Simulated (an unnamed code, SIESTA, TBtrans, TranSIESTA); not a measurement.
# Ni chain with one bond drawn out by 0.9 Å: electron transport

Which level of theory is enough for the transmission of Ni chain with one bond drawn out by 0.9 Å? The current runs along the third cell vector; the first and last atoms are layers of the leads.

Calculated with SIESTA 5.4.2, TranSIESTA 5.4.2, TBtrans 5.4.2 and the unnamed code; PBE, numerical atomic orbitals (DZP), PseudoDojo norm-conserving files converted to PSML; other levels are named step by step, in the first sound run; inputs show where later runs differ.

## Step 1: Set-up

The cell holds 12 atoms: 12 Ni. Cell: a = 9.000 Å, b = 9.000 Å, c = 26.820 Å, α = 90.0°, β = 90.0°, γ = 90.0°. Regions: left electrode layer, 4 atoms (4 Ni); scattering region, 4 atoms (4 Ni); right electrode layer, 4 atoms (4 Ni). Vacuum lies along a and b. The structure's axis is c.

Coordinates:

```cif
data_structure
_symmetry_space_group_name_H-M 'P 1'
_symmetry_Int_Tables_number 1
_cell_length_a 9.0000
_cell_length_b 9.0000
_cell_length_c 26.8200
_cell_angle_alpha 90.000
_cell_angle_beta 90.000
_cell_angle_gamma 90.000
_cell_volume 2172.42
loop_
_atom_site_label
_atom_site_type_symbol
_atom_site_fract_x
_atom_site_fract_y
_atom_site_fract_z
_atom_site_occupancy
Ni1 Ni 0.50000 0.50000 0.04027 1
Ni2 Ni 0.50000 0.50000 0.12081 1
Ni3 Ni 0.50000 0.50000 0.20134 1
Ni4 Ni 0.50000 0.50000 0.28188 1
Ni5 Ni 0.50000 0.50000 0.36242 1
Ni6 Ni 0.50000 0.50000 0.44295 1
Ni7 Ni 0.50000 0.50000 0.55705 1
Ni8 Ni 0.50000 0.50000 0.63758 1
Ni9 Ni 0.50000 0.50000 0.71812 1
Ni10 Ni 0.50000 0.50000 0.79866 1
Ni11 Ni 0.50000 0.50000 0.87919 1
Ni12 Ni 0.50000 0.50000 0.95973 1
```

## Step 2: One principal layer of the lead

First the electrode alone: a periodic run of one principal layer, saved for the self-energies. Its Fermi level is the reference for all that follows.

The input, ELEC.fdf:

```
SystemLabel ELEC
NumberOfAtoms 4
NumberOfSpecies 1
%block ChemicalSpeciesLabel
  1 28 Ni
%endblock ChemicalSpeciesLabel
LatticeConstant 1.0 Ang
%block LatticeVectors
  9.000000 0.000000 0.000000
  0.000000 9.000000 0.000000
  0.000000 0.000000 8.640000
%endblock LatticeVectors
AtomicCoordinatesFormat Ang
%block AtomicCoordinatesAndAtomicSpecies
  4.500000 4.500000 1.080000 1
  4.500000 4.500000 3.240000 1
  4.500000 4.500000 5.400000 1
  4.500000 4.500000 7.560000 1
%endblock AtomicCoordinatesAndAtomicSpecies
%block DM.InitSpin
  1 1.00
  2 1.00
  3 1.00
  4 1.00
%endblock DM.InitSpin
XC.Functional GGA
XC.Authors PBE
PAO.BasisSize DZP
PAO.EnergyShift 0.01 Ry
PAO.SplitNorm 0.15
Mesh.Cutoff 300 Ry
ElectronicTemperature 300 K
Spin polarized
MaxSCFIterations 200
SCF.MustConverge true
SCF.DM.Tolerance 0.0001
SCF.H.Tolerance 0.001 eV
SCF.Mixer.Method Pulay
SCF.Mixer.Weight 0.05
SCF.Mixer.History 10
WriteMullikenPop 1
%block kgrid.MonkhorstPack
  1 0 0 0.0
  0 1 0 0.0
  0 0 36 0.0
%endblock kgrid.MonkhorstPack
Diag.ParallelOverK true
TS.HS.Save true
TS.DE.Save true
```

Started as:

```sh
$ OMP_NUM_THREADS=1 mpirun -n 4 siesta ELEC.fdf > dzp.lead.out
```

What it wrote:

```text
[set-up: chosen lines alone; mixer, timer, moment and ruler lines and repeats of a warning are left out throughout]
                           *  WELCOME TO SIESTA  *
reinit: Reading from file ELEC.fdf
reinit: System Label: ELEC
Semicore shell(s) with  8 electrons included in the valence for Ni
%block PAO.Basis                 # Define Basis set
# WARNING: This information might be incomplete!
Ni                    5                    # Species label, number of l-shells
 n=3   0   1                         # n, l, Nzeta
   2.208
   1.000
 n=4   0   2                         # n, l, Nzeta
   6.167      4.453
   1.000      1.000
 n=3   1   1                         # n, l, Nzeta
   2.442
   1.000
 n=4   1   1                         # n, l, Nzeta
   6.167
   1.000
 n=3   2   2                         # n, l, Nzeta
   3.774      2.322
   1.000      1.000
%endblock PAO.Basis
siesta: System type = chain
initatomlists: Number of atoms, orbitals, and projectors:      4    76    72
redata: Spin configuration                          = collinear
redata: Mesh Cutoff                                 =   300.0000 Ry
redata: Max. number of SCF Iter                     =      200
Total number of electrons:    72.000000
siesta: k-grid: Number of k-points = 19
Attempting to read DM from file... Failed...
InitMesh: MESH = 96 x 96 x 96 = 884736
InitMesh: Mesh cutoff (required, used) =   300.000   314.456 Ry
[...]
iscf     Eharris(eV)        E_KS(eV)     FreeEng(eV)     dDmax    Ef(eV) dHmax(eV)
   scf:    1   -18215.022573   -18228.166703   -18228.207379  0.805573 -1.549271 15.309003
   scf:    2   -18239.542803   -18234.273147   -18234.316000  0.140971 -2.046253 11.101026
   scf:    3   -18242.723783   -18240.343979   -18240.395103  0.321421 -3.302743  2.132303
   scf:    4   -18240.141052   -18240.392259   -18240.444594  0.088531 -3.684104  1.248767
   scf:    5   -18240.471756   -18240.448909   -18240.500466  0.070319 -3.642394  1.223067
   scf:    6   -18240.441482   -18240.445243   -18240.496885  0.002452 -3.646346  1.244766
   scf:    7   -18240.564471   -18240.553798   -18240.603834  0.057698 -3.390735  0.212068
   scf:    8   -18240.553479   -18240.553653   -18240.603675  0.000915 -3.389015  0.213425
   scf:    9   -18240.546614   -18240.550574   -18240.600426  0.009273 -3.371938  0.335557
   scf:   10   -18240.557693   -18240.554494   -18240.604336  0.008195 -3.400590  0.196945
   scf:   11   -18240.554347   -18240.554417   -18240.604272  0.002546 -3.402278  0.194962
   scf:   12   -18240.555453   -18240.554915   -18240.604923  0.018449 -3.431625  0.051058
   scf:   13   -18240.554938   -18240.554933   -18240.604972  0.001643 -3.435419  0.028691
   scf:   14   -18240.553652   -18240.554460   -18240.604389  0.003682 -3.420414  0.111724
   scf:   15   -18240.555189   -18240.554884   -18240.604933  0.009530 -3.433843  0.033996
   scf:   16   -18240.554881   -18240.554921   -18240.605018  0.002071 -3.442486  0.015689
   scf:   17   -18240.554978   -18240.554941   -18240.605021  0.002986 -3.438604  0.010960
   scf:   18   -18240.554973   -18240.554958   -18240.605027  0.000294 -3.437242  0.003227
   scf:   19   -18240.554963   -18240.554961   -18240.605027  0.000064 -3.436948  0.001785
   scf:   20   -18240.554965   -18240.554963   -18240.605028  0.000058 -3.436676  0.000272
SCF Convergence by DM+H criterion
max |DM_out - DM_in|         :     0.0000578864
max |H_out - H_in|      (eV) :     0.0002716805
SCF cycle converged after 20 iterations
[...]
siesta: E_KS(eV) =           -18240.5550
[...]
Max    0.000006    constrained
[...]
siesta: Final energy (eV):
siesta:  Band Struct. =   -2637.731671
siesta:       Kinetic =    8687.489073
siesta:       Hartree =   15791.149002
siesta:         Edftu =       0.000000
siesta:       Eso     =       0.000000
siesta:    Ext. field =       0.000000
siesta:         Exch. =   -2217.154515
siesta:         Corr. =    -115.338457
siesta:     Bulk bias =       0.000000
siesta:   Exch.-corr. =   -2332.492972
siesta:  Ion-electron =  -40492.621475
siesta:       Ion-ion =     105.921409
siesta:       Ekinion =       0.000000
siesta: D3 dispersion =       0.000000
siesta:         Total =  -18240.554963
siesta:         Fermi =      -3.436676
[...]
WARNING: BASIS_ENTHALPY and BASIS_HARRIS_ENTHALPY files are deprecated. They will be removed in future releases.
[...]
Mulliken Atomic Populations:
Atom #   charge [q] valence [e]      Sz [e]  Species
     1     0.000001   17.999999    1.236282  Ni
     2     0.000001   17.999999    1.236282  Ni
     3    -0.000001   18.000001    1.236280  Ni
     4    -0.000001   18.000001    1.236280  Ni
-------------------------------------------
 Total     0.000000                4.945124
[...]
Job completed
Job completed
```

It took 5.7 s on 4 MPI ranks of Arm Neoverse V1, shared host; peak memory 0.78 GiB.

This step gave:

* free energy: -18240.6050 eV
* Fermi energy: -3.437 eV
* orbitals: 76
* largest coupling past the next principal layer: 0 eV

SIESTA lists orbital radii in bohr. The longest on the lead's atoms, 6.17 bohr, is 3.26 Å, so two such orbitals overlap up to 6.53 Å; the nearest atoms of layers two apart are 10.80 Å apart. The projectors of the pseudopotentials let the Hamiltonian reach a little farther than the overlap.

A principal layer may touch only the next one. The stored Hamiltonian has no element past the next layer.

## Step 3: The junction at zero bias, case PBE, DZP

This step: PBE, numerical atomic orbitals (DZP), PseudoDojo norm-conserving files converted to PSML; open system by non-equilibrium Green functions (TranSIESTA 5.4.2).

The scattering region is made self-consistent with the leads attached; the density comes from a contour in the complex plane, and the charge is free to flow in or out.

The input, DEV.fdf:

```
SystemLabel DEV
NumberOfAtoms 12
NumberOfSpecies 1
%block ChemicalSpeciesLabel
  1 28 Ni
%endblock ChemicalSpeciesLabel
LatticeConstant 1.0 Ang
%block LatticeVectors
  9.000000 0.000000 0.000000
  0.000000 9.000000 0.000000
  0.000000 0.000000 26.820000
%endblock LatticeVectors
AtomicCoordinatesFormat Ang
%block AtomicCoordinatesAndAtomicSpecies
  4.500000 4.500000 1.080000 1
  4.500000 4.500000 3.240000 1
  4.500000 4.500000 5.400000 1
  4.500000 4.500000 7.560000 1
  4.500000 4.500000 9.720000 1
  4.500000 4.500000 11.880000 1
  4.500000 4.500000 14.940000 1
  4.500000 4.500000 17.100000 1
  4.500000 4.500000 19.260000 1
  4.500000 4.500000 21.420000 1
  4.500000 4.500000 23.580000 1
  4.500000 4.500000 25.740000 1
%endblock AtomicCoordinatesAndAtomicSpecies
%block DM.InitSpin
  1 1.00
  2 1.00
  3 1.00
  4 1.00
  5 1.00
  6 1.00
  7 1.00
  8 1.00
  9 1.00
  10 1.00
  11 1.00
  12 1.00
%endblock DM.InitSpin
XC.Functional GGA
XC.Authors PBE
PAO.BasisSize DZP
PAO.EnergyShift 0.01 Ry
PAO.SplitNorm 0.15
Mesh.Cutoff 300 Ry
ElectronicTemperature 300 K
Spin polarized
MaxSCFIterations 200
SCF.MustConverge true
SCF.DM.Tolerance 0.002
SCF.H.Tolerance 0.03 eV
TS.SCF.DM.Tolerance 0.0001
TS.SCF.H.Tolerance 2.205e-04 Ry
SCF.Mixer.Method Pulay
SCF.Mixer.Weight 0.05
SCF.Mixer.History 10
WriteMullikenPop 1
%block kgrid.MonkhorstPack
  1 0 0 0.0
  0 1 0 0.0
  0 0 6 0.0
%endblock kgrid.MonkhorstPack
%block TS.Elecs
  Left
  Right
%endblock TS.Elecs
%block TS.Elec.Left
  HS ELEC.TSHS
  DM-init bulk
  chemical-potential Left
  semi-inf-direction -A3
  electrode-position 1
  bulk true
  Eta 0.0001 eV
  Out-of-core true
  tbt.Out-of-core false
%endblock TS.Elec.Left
%block TS.Elec.Right
  HS ELEC.TSHS
  DM-init bulk
  chemical-potential Right
  semi-inf-direction +A3
  electrode-position end -1
  bulk true
  Eta 0.0001 eV
  Out-of-core true
  tbt.Out-of-core false
%endblock TS.Elec.Right
%block TS.ChemPots
  Left
  Right
%endblock TS.ChemPots
%block TS.ChemPot.Left
  mu V/2
  contour.eq
    begin
      C-Left
      T-Left
    end
%endblock TS.ChemPot.Left
%block TS.Contour.C-Left
  part circle
  from -130.0 eV + V/2 to -10 kT + V/2
  points 40
  method g-legendre
%endblock TS.Contour.C-Left
%block TS.Contour.T-Left
  part tail
  from prev to inf
  points 10
  method g-fermi
%endblock TS.Contour.T-Left
%block TS.ChemPot.Right
  mu -V/2
  contour.eq
    begin
      C-Right
      T-Right
    end
%endblock TS.ChemPot.Right
%block TS.Contour.C-Right
  part circle
  from -130.0 eV - V/2 to -10 kT - V/2
  points 40
  method g-legendre
%endblock TS.Contour.C-Right
%block TS.Contour.T-Right
  part tail
  from prev to inf
  points 10
  method g-fermi
%endblock TS.Contour.T-Right
TS.Elecs.Neglect.Principal true
TS.Contours.Eq.Pole 2.5 eV
%block TS.Contours.nEq
  neq
%endblock TS.Contours.nEq
%block TS.Contour.nEq.neq
  part line
  from -|V|/2 - 5 kT to |V|/2 + 5 kT
  delta 0.02 eV
  method mid-rule
%endblock TS.Contour.nEq.neq
SaveElectrostaticPotential true
DM.UseSaveDM true
SolutionMethod transiesta
TS.Voltage 0 eV
TS.SCF.dQ.Converge false
TS.Contours.nEq.Eta 0.005 eV
```

Started as:

```sh
$ OMP_NUM_THREADS=1 mpirun -n 4 siesta DEV.fdf > dzp.scf0.out
```

What it wrote:

```text
[set-up: chosen lines alone; mixer, timer, moment and ruler lines and repeats of a warning are left out throughout]
                           *  WELCOME TO SIESTA  *
reinit: Reading from file DEV.fdf
reinit: System Label: DEV
Semicore shell(s) with  8 electrons included in the valence for Ni
# WARNING: This information might be incomplete!
siesta: System type = chain
initatomlists: Number of atoms, orbitals, and projectors:     12   228   216
redata: Spin configuration                          = collinear
redata: Mesh Cutoff                                 =   300.0000 Ry
redata: Max. number of SCF Iter                     =      200
Total number of electrons:   216.000000
siesta: k-grid: Number of k-points = 4
ts: Voltage                                         =    0.0000 Volts
ts: Electronic temperature                          =  300.000000 K
ts: Solution method                                 =    BTD
ts:           >> Electrodes <<
ts: >> Left
ts:   Semi-infinite direction for electrode         = negative wrt. E3
ts:   Chemical shift                                =    0.000000 eV
ts:   Electronic temperature                        =  300.000000 K
ts:   Bulk H, S in electrode region                 =    T
ts: >> Right
ts:   Semi-infinite direction for electrode         = positive wrt. E3
ts:   Chemical shift                                =    0.000000 eV
ts:   Electronic temperature                        =  300.000000 K
ts:   Bulk H, S in electrode region                 =    T
ts:            >> Residual contour <<
ts:    Number of poles                              =   16
ts:          >> Equilibrium contour <<
 Left principal cell is perfect!
 Right principal cell is perfect!
Attempting to read DM, EDM from TSDE file... Failed...
Attempting to read DM from file... Failed...
transiesta: Initialization run using siesta
InitMesh: MESH = 96 x 96 x 288 = 2654208
InitMesh: Mesh cutoff (required, used) =   300.000   314.456 Ry
[...]
iscf     Eharris(eV)        E_KS(eV)     FreeEng(eV)     dDmax    Ef(eV) dHmax(eV)
   scf:    1   -54642.564507   -54681.892990   -54682.014479  0.805265 -1.526216 25.143914
   scf:    2   -54394.696260   -54605.697065   -54605.778961  0.592045 -2.110543 46.111323
   scf:    3   -54040.806249   -54559.367773   -54559.451589  1.216056 -1.998038 81.514282
   scf:    4   -54677.758156   -54663.148108   -54663.237964  0.783692 -2.815509 41.559398
   scf:    5   -54687.375898   -54703.927046   -54704.090317  0.785548 -3.312498 16.172012
   scf:    6   -54683.604937   -54711.853749   -54711.993064  0.491284 -3.461171 17.533681
   scf:    7   -54712.399908   -54718.879554   -54719.047783  0.236121 -3.535495  6.461510
   scf:    8   -54673.536311   -54706.855753   -54706.990875  0.217762 -3.542293 21.245153
   scf:    9   -54713.947299   -54710.553077   -54710.695356  0.029632 -3.544171 18.024215
   scf:   10   -54561.047441   -54678.850011   -54678.979217  0.861668 -3.497552 41.227997
   scf:   11   -54660.962707   -54670.260381   -54670.383804  0.089539 -3.516522 44.775173
   scf:   12   -54716.981254   -54696.455464   -54696.600395  0.261837 -3.502602 31.075604
[... 186 further cycles ...]
ts-scf:   14   -66248.748643   -66248.756674   -66248.756674  0.001198 -3.442462  0.181337
ts-q:         D        E1        C1        E2        C2         dQ    Qup-Qdn
ts-q:    71.478    71.509     0.506    71.509     0.506 -0.862E-03  0.151E+02
ts-scf:   15   -66248.817144   -66248.786683   -66248.786683  0.002050 -3.442462  0.066851
ts-q:    71.482    71.509     0.506    71.509     0.506  0.384E-02  0.151E+02
ts-scf:   16   -66248.817929   -66248.802159   -66248.802159  0.001300 -3.442462  0.007230
ts-q:    71.481    71.509     0.506    71.509     0.506  0.249E-02  0.151E+02
ts-scf:   17   -66248.792414   -66248.797346   -66248.797346  0.001344 -3.442462  0.016557
ts-q:    71.482    71.509     0.506    71.509     0.506  0.340E-02  0.151E+02
ts-scf:   18   -66248.803446   -66248.800360   -66248.800360  0.000391 -3.442462  0.005134
ts-q:    71.482    71.509     0.506    71.509     0.506  0.347E-02  0.151E+02
ts-scf:   19   -66248.800664   -66248.800509   -66248.800509  0.000127 -3.442462  0.004324
ts-q:    71.482    71.509     0.506    71.509     0.506  0.352E-02  0.151E+02
ts-scf:   20   -66248.797091   -66248.798798   -66248.798798  0.000289 -3.442462  0.003401
ts-q:    71.482    71.509     0.506    71.509     0.506  0.349E-02  0.151E+02
ts-scf:   21   -66248.799401   -66248.799101   -66248.799101  0.000402 -3.442462  0.003103
ts-q:    71.482    71.509     0.506    71.509     0.506  0.352E-02  0.151E+02
ts-scf:   22   -66248.800012   -66248.799555   -66248.799555  0.000197 -3.442462  0.002185
ts-q:    71.482    71.509     0.506    71.509     0.506  0.354E-02  0.151E+02
ts-scf:   23   -66248.796753   -66248.798152   -66248.798152  0.000858 -3.442462  0.001828
ts-q:    71.482    71.509     0.506    71.509     0.506  0.349E-02  0.151E+02
ts-scf:   24   -66248.796204   -66248.797180   -66248.797180  0.000106 -3.442462  0.001562
ts-q:    71.482    71.509     0.506    71.509     0.506  0.350E-02  0.151E+02
ts-scf:   25   -66248.797571   -66248.797376   -66248.797376  0.000071 -3.442462  0.001430
SCF Convergence by DM+H criterion
max |DM_out - DM_in|         :     0.0000712261
max |H_out - H_in|      (eV) :     0.0014299558
     Q(TS) - Q(dev)          :     0.0034960589
SCF cycle converged after 25 iterations
[...]
siesta: E_KS(eV) =           -54720.2481
[...]
Max    0.177193    constrained
[...]
Max    0.177193    constrained
[...]
transiesta: Charge distribution, target =    216.00000
Total charge                  [Q]  :    115.55571    100.44778    216.00350
Device                        [D]  :     38.38867     33.09311
Left                          [E1] :    38.25734     33.25197
Left                 / device [C1] :     0.21857      0.28764
Right                         [E2] :    38.25734     33.25197
Right                / device [C2] :     0.21857      0.28763
Other                         [O]  :      0.21522      0.27547
Excess charge                [dQ]  :  3.49606E-03
[...]
siesta: Final energy (eV):
siesta:  Band Struct. =   -7919.725890
siesta:       Kinetic =   26066.336993
siesta:       Hartree =   46899.742087
siesta:         Edftu =       0.000000
siesta:       Eso     =       0.000000
siesta:    Ext. field =       0.000000
siesta:         Exch. =   -6651.383721
siesta:         Corr. =    -345.591557
siesta:     Bulk bias =       0.000000
siesta:   Exch.-corr. =   -6996.975278
siesta:  Ion-electron = -120541.745109
siesta:       Ion-ion =    -147.606788
siesta:       Ekinion =       0.000000
siesta: D3 dispersion =       0.000000
siesta:         Total =  -54720.248095
ts:         E-dN  =       0.000000
ts:     Band Stru =   -2639.782080
ts:       Kinetic =    8694.038658
ts:      Ion-elec = -114697.996055
ts:         Total =  -66248.797376
siesta:         Fermi =      -3.442462
siesta: Atomic forces (eV/Ang):
siesta:      1    0.000000   -0.000000   -0.010697
siesta:      2    0.000000   -0.000000   -0.019401
siesta:      3   -0.000000   -0.000000    0.135519
siesta:      4   -0.000000    0.000000    0.026601
siesta:      5    0.000000    0.000000   -0.007780
siesta:      6    0.000000   -0.000000    0.177193
siesta:      7   -0.000000   -0.000000   -0.177177
siesta:      8    0.000000   -0.000000    0.007731
siesta:      9    0.000000    0.000000   -0.026524
siesta:     10   -0.000000    0.000000   -0.135542
siesta:     11   -0.000000    0.000000    0.019379
siesta:     12   -0.000000   -0.000000    0.010697
siesta: ----------------------------------------
siesta:    Tot    0.000000   -0.000000   -0.000000
[...]
WARNING: BASIS_ENTHALPY and BASIS_HARRIS_ENTHALPY files are deprecated. They will be removed in future releases.
[...]
Mulliken Atomic Populations:
Atom #   charge [q] valence [e]      Sz [e]  Species
     1     0.000001   17.999999    1.236282  Ni
     2     0.000001   17.999999    1.236282  Ni
     3    -0.001105   18.001105    1.235979  Ni
     4    -0.006655   18.006655    1.232173  Ni
     5    -0.070360   18.070360    1.249138  Ni
     6     0.076362   17.923638    1.364108  Ni
     7     0.076369   17.923631    1.364116  Ni
     8    -0.070355   18.070355    1.249133  Ni
     9    -0.006651   18.006651    1.232177  Ni
    10    -0.001103   18.001103    1.235981  Ni
    11    -0.000001   18.000001    1.236280  Ni
    12    -0.000001   18.000001    1.236280  Ni
-------------------------------------------
 Total    -0.003496               15.107928
[...]
dhscf: Vacuum level (max, mean) =    0.030492   -0.011860 eV
[...]
Job completed
Job completed
```

The job ended after 2.7 min (4 MPI ranks; peak memory 1.1 GiB).

This step gave:

```
orbitals                         : 228
excess charge of the open region : 0.0035 e
```

Mulliken moment by atom:

```csv
atom,Mulliken moment (μB)
Ni1,1.24
Ni2,1.24
Ni3,1.24
Ni4,1.23
Ni5,1.25
Ni6,1.36
Ni7,1.36
Ni8,1.25
Ni9,1.23
Ni10,1.24
Ni11,1.24
Ni12,1.24
```

The open region is not held to a fixed charge; it ends 0.0035 electron over neutrality, which is small.

[end of part 1 of 4]

[Logs are printed without paths, hosts, clocks, repeated set-up lines and the standing remarks that a program may print on its own settings, such as how far it seeks lower states.]

[Hosts, paths, dates, database ids (printed as entryN), source tags and the programs' standing remarks are cut or masked in the printed files.]

[The hand estimate by Mott's formula is printed only where it lies within 25 % of the full integral.]
